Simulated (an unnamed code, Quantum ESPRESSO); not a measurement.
**InAs [001], zinc blende: uniaxial strain and lateral response**

The c axis is held at a set length while the cell relaxes sideways. How do the lateral strain and the stress follow? The strained cell has c along the load; unstrained it is a = 4.3050 Å, b = 4.3050 Å, c = 6.0882 Å, α = 90.00°, β = 90.00°, γ = 90.00°, with 4 atoms.

Calculated with Quantum ESPRESSO 7.5, PBEsol, GBRV 1.5 ultrasoft potentials, cutoff 680 eV, Fermi–Dirac smearing 0.02 eV, k-mesh 7×7×5, no spin polarisation, no spin-orbit coupling.

Relaxed positions at 0 %:

```csv
atom,x,y,z
In,0.0000,0.0000,0.0000
In,0.5000,0.5000,0.5000
As,0.5000,0.0000,0.7500
As,0.0000,0.5000,0.2500
```

```csv
ε_c (%),a (Å),c (Å),ε_a (%),"σ (GPa, tension positive)"
−3,4.3543,5.9055,1.144,−1.22
−2,4.3381,5.9664,0.769,−0.81
−1,4.3221,6.0273,0.398,−0.38
0,4.3056,6.0882,0.015,0.05
1,4.2915,6.1491,−0.315,0.54
3,4.2615,6.2708,−1.010,1.56
```

**Question.** Fit both responses and give the free strain and the stress at +2 %, a row left out above.

Least squares with y = y0 + y1 ε + y2 ε² (ε in %) gives ε_a = 0.030 + (−0.3591) ε + (0.0043) ε² and σ = 0.06 + (0.463) ε + (0.012) ε² GPa. The linear terms put the ratio of free to applied strain at −0.359 and the Young modulus at 46 GPa.

At +2 % the free strain comes out as −0.671 %. The run itself gives −0.674 %, so the estimate misses by 0.003 %; the fitted rows themselves lie up to 0.015 % off the law.

The stress comes out as 1.04 GPa. The run itself gives 1.03 GPa, so the estimate misses by 0.01 GPa, a rounding's worth.

Along a cube axis ν = C12/(C11 + C12) and Y = (C11 − C12)(C11 + 2C12)/(C11 + C12), so C11 = Y(1 − ν)/[(1 + ν)(1 − 2ν)] = 77 GPa and C12 = 43 GPa.

The same fit over all rows at other levels or in other programs gives the strain ratio = −0.362 with PBEsol (unnamed code) and −0.362 with PBEsol (Quantum ESPRESSO, PseudoDojo).

Measured cost of this study's runs, whether or not they are used above (PBEsol, InAs), on shared hosts:

| program | run | atoms | k-mesh | cutoff | hardware | runs | wall time |
| --- | --- | --- | --- | --- | --- | --- | --- |
| unnamed code | cell relaxation | 2 | 8×8×8 | 600 eV | 4 threads of Arm Neoverse V2 | 1 | 4.7 s |
| unnamed code | cell relaxation | 4 | 7×7×5 | 600 eV | 4 threads of Arm Neoverse V2 | 4 | 14 to 16 s each |
| unnamed code | cell relaxation and bands | 4 | 7×7×5 | 600 eV | 4 threads of Arm Neoverse V2 | 3 | 25 to 28 s each |

[Logs are printed without paths, hosts, clocks, repeated set-up lines and the standing remarks that a program may print on its own settings, such as how far it seeks lower states.]
